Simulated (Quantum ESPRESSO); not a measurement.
# W: bcc against fcc under pressure

Which form of W has the lower enthalpy, and does pressure change the order? Both are relaxed at the same set pressures.

Calculated with Quantum ESPRESSO 7.5, PBEsol, GBRV 1.5 ultrasoft potentials, cutoff 680 eV, Fermi–Dirac smearing 0.05 eV, k-mesh 19×19×19, no spin polarisation, no spin-orbit coupling.

The fcc cell takes smearing 0.05 eV and a 19×19×19 mesh.

Near zero pressure the bcc cell (Im-3m, 1 atoms) is a = 2.7302 Å, b = 2.7302 Å, c = 2.7302 Å, α = 109.47°, β = 109.47°, γ = 109.47°; the fcc cell (Fm-3m, 1 atoms) is a = 2.8254 Å, b = 2.8254 Å, c = 2.8254 Å, α = 60.00°, β = 60.00°, γ = 60.00°.

| P (GPa) | V, bcc (Å³) | V, fcc (Å³) | ΔE (meV) | ΔH = ΔE + PΔV (meV) |
| --- | --- | --- | --- | --- |
| −4 | 15.860 | 16.158 | 493.7 | 486.3 |
| 5 | 15.440 | 15.703 | 493.9 | 502.2 |
| 10 | 15.230 | 15.477 | 494.7 | 510.1 |
| 20 | 14.847 | 15.064 | 497.6 | 524.6 |

Values are for a formula unit, differences are fcc less bcc, and 1 GPa Å³ = 6.2415 meV. **Question.** Give ΔH at 0 GPa, a row left out above, and the pressure at which the two forms cross, if they do.

Least squares with ΔH = h0 + h1 P + h2 P² gives h0 = 493.6 meV, h1 = 1.77 meV/GPa and h2 = −0.011 meV/GPa². Since dH/dP = V, the slope should equal ΔV: 0.282 Å³ × 6.2415 = 1.76 meV/GPa at 0 GPa. At 0 GPa the fit gives 493.6 meV. The run itself gives 493.6 meV, so the estimate misses by 0.0 meV, a rounding's worth.

ΔH keeps its sign from -4 to 20 GPa, so the bcc form stays lower over the range; the fcc form is less dense and loses further with pressure. This compares two forms alone, at zero temperature, without vibrations or barriers; other forms may lie lower.

Measured cost of this study's runs, whether or not they are used above (Quantum ESPRESSO's pw.x, cell relaxation, PBEsol, W, 1 atom, k-mesh 19×19×19, cutoff 680.3 eV), on shared hosts:

| hardware | runs | wall time |
| --- | --- | --- |
| 4 MPI ranks of Arm Neoverse N1 | 6 | 27 to 56 s each |
| 4 MPI ranks of AMD EPYC 7B13 (Zen 3) | 6 | 11 to 26 s each |
